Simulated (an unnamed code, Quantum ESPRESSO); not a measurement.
# ZrO2 (fluorite): bulk modulus from a few volumes

How stiff is fluorite ZrO2 under hydrostatic load? Each row scales the relaxed cell evenly and relaxes the atoms. The symmetry of the cell is held, so distortions that would lower it, which this phase may prefer, aren't tested. The phase is followed to these pressures whether or not it stays the stable one.

Calculated with Quantum ESPRESSO 7.5, LDA, GBRV 1.5 ultrasoft potentials, cutoff 680 eV, Fermi–Dirac smearing 0.02 eV, k-mesh 10×10×10, no spin polarisation, no spin-orbit coupling in one row; meshes follow the cell at fixed spacing.

Reference cell, relaxed at zero pressure with LDA (Fm-3m): a = 3.5550 Å, b = 3.5550 Å, c = 3.5550 Å, α = 60.00°, β = 60.00°, γ = 60.00°.

```csv
atom,x,y,z
Zr,0.0000,0.0000,0.0000
O,0.2500,0.2500,0.2500
O,0.7500,0.7500,0.7500
```

| V (Å³/atom) | V/V0 | P (GPa) | E − E0 (meV/atom) |
| --- | --- | --- | --- |
| 9.9542 | 0.9400 | 19.091 | 37.2 |
| 10.1660 | 0.9600 | 12.057 | 16.2 |
| 10.3778 | 0.9800 | 5.705 | 4.1 |
| 10.8014 | 1.0200 | −5.163 | 3.0 |
| 11.2249 | 1.0600 | −13.984 | 27.9 |

V0 = 10.5896 Å³ an atom, where the residual pressure P0 is −0.007 GPa. **Question.** Fit the Birch–Murnaghan law and give the pressure and the energy at V = 11.0132 Å³ an atom, a row left out above.

With the Eulerian strain f = ½[(V0/V)^(2/3) − 1] and F = (P − P0)/[3f(1 + 2f)^(5/2)], the third-order law is the line F = B0 + (3/2) B0 (B′ − 4) f.

```csv
f,F (GPa)
0.02106,272.69
0.01379,272.34
0.00678,271.53
−0.00656,270.88
−0.01905,269.53
```

A straight line through the 5 rows: the means are 0.003204 for f and 271.39 for F, Σ(Δx)² = 0.001034 and ΣΔxΔy = 0.08014, so the slope is 0.08014/0.001034 = 77.487 and the intercept 271.39 − (77.487)(0.003204) = 271.15.

Hence B0 = 271.1 GPa and B′ = 4 + (77.5)/(1.5 × 271.1) = 4.19. For the withheld volume f = −0.01290, F = 270.15 GPa and P = −9.80 GPa. The run itself gives −9.80 GPa, so the estimate misses by 0.00 GPa, a rounding's worth.

Integrating the same law gives E − E0 = (9/2) B0 V0 f²[1 + (B′ − 4) f] + P0(V0 − V), with 1 GPa Å³ = 6.2415 meV: 13.4 meV an atom. The run itself gives 12.5 meV, so the estimate misses by 0.9 meV; the fitted rows themselves lie up to 1.3 meV off the law.

The same fit over all rows at other levels or in other programs gives B0 = 255 GPa with PBEsol (Quantum ESPRESSO, PseudoDojo), 255 GPa with PBEsol (Quantum ESPRESSO, GBRV) and 257 GPa with r2SCAN (unnamed code).

Wall times in the study that this comes from, which may hold more runs than are used here (ZrO2, 3 atoms), on shared hosts:

| program | run | level | k-mesh | cutoff | hardware | runs | wall time |
| --- | --- | --- | --- | --- | --- | --- | --- |
| unnamed code | cell relaxation | r2SCAN | 9×9×9 | 600 eV | 4 threads of Arm Neoverse V1 | 1 | 4.5 s |
| unnamed code | relaxation of atoms and bands | r2SCAN | 9×9×9 | 600 eV | 4 threads of Arm Neoverse V1 | 7 | 3.5 to 4.3 s each |

[Logs are printed without paths, hosts, clocks, repeated set-up lines and the standing remarks that a program may print on its own settings, such as how far it seeks lower states.]
